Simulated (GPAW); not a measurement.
### Settings that the conductance of a Au chain with a Cl atom on top of one atom needs

The cell holds 12 atoms: 11 Au and 1 Cl. Cell: a = 9.000 Å, b = 9.000 Å, c = 28.600 Å, α = 90.0°, β = 90.0°, γ = 90.0°. Regions: left lead, 5 atoms (5 Au); channel, 2 atoms (1 Au and 1 Cl); right lead, 5 atoms (5 Au). Vacuum lies along a and b. The structure is stacked along c, and the current runs across the ab planes.

```xyz
12
Lattice="9.0000 0.0000 0.0000 0.0000 9.0000 0.0000 0.0000 0.0000 28.6000" Properties=species:S:1:pos:R:3
Au    4.5000    4.5000    1.3000
Au    4.5000    4.5000    3.9000
Au    4.5000    4.5000    6.5000
Au    4.5000    4.5000    9.1000
Au    4.5000    4.5000   11.7000
Au    4.5000    4.5000   14.3000
Cl    6.6142    4.5000   14.3000
Au    4.5000    4.5000   16.9000
Au    4.5000    4.5000   19.5000
Au    4.5000    4.5000   22.1000
Au    4.5000    4.5000   24.7000
Au    4.5000    4.5000   27.3000
```

```
method                                                   : GPAW LCAO, PAW setups; Landauer transmission from Green's functions with principal layers (ASE), zero bias (and 1 further level or step)
program                                                  : GPAW 26.7.0
settings of one run                                      : DZP basis, PBE, grid spacing 0.2 Å, smearing width 0.1 eV, energies (-2, 2, 0.05) eV, broadening 0.0001 eV, 1×1×3 SCF mesh, 15 k-points along the leads, period 7.8 Å, temperature 77 K, bias (0.1, 0.2, 0.5, 1, 1.5, 2) V
cost                                                     : 18 runs, 12 min in all on 2 threads of Intel Xeon Platinum 8559C (Emerald Rapids), shared host (the runs of this entry)
notes                                                    : The geometry was built from estimated bond lengths and not relaxed, so the numbers describe this model structure. Spin-orbit coupling is left out, which matters for the heavy atoms here. The currents use the zero-bias T(E) throughout, which holds only while the bias is small against the distance to the nearest feature.
conductance at the base settings                         : 0.298 G₀
range over the grid spacing (0.14 to 0.3 Å)              : 0.296 to 0.300 G₀
range over the density threshold (1.0e-6 to 0.1)         : 0.267 to 0.298 G₀
range over the k-points along the junction cell (1 to 6) : 0.292 to 0.298 G₀
range over the width of the vacuum box (5 to 13 Å)       : 0.0385 to 0.361 G₀
```

At the base settings the conductance, averaged at 77 K, is 0.298 G₀. In the grid spacing, no value tried moves the conductance by 3 %.

[Logs are printed without paths, hosts, clocks, repeated set-up lines and the standing remarks that a program may print on its own settings, such as how far it seeks lower states.]

[Hosts, paths, dates, database ids (printed as entryN), source tags and the programs' standing remarks are cut or masked in the printed files.]
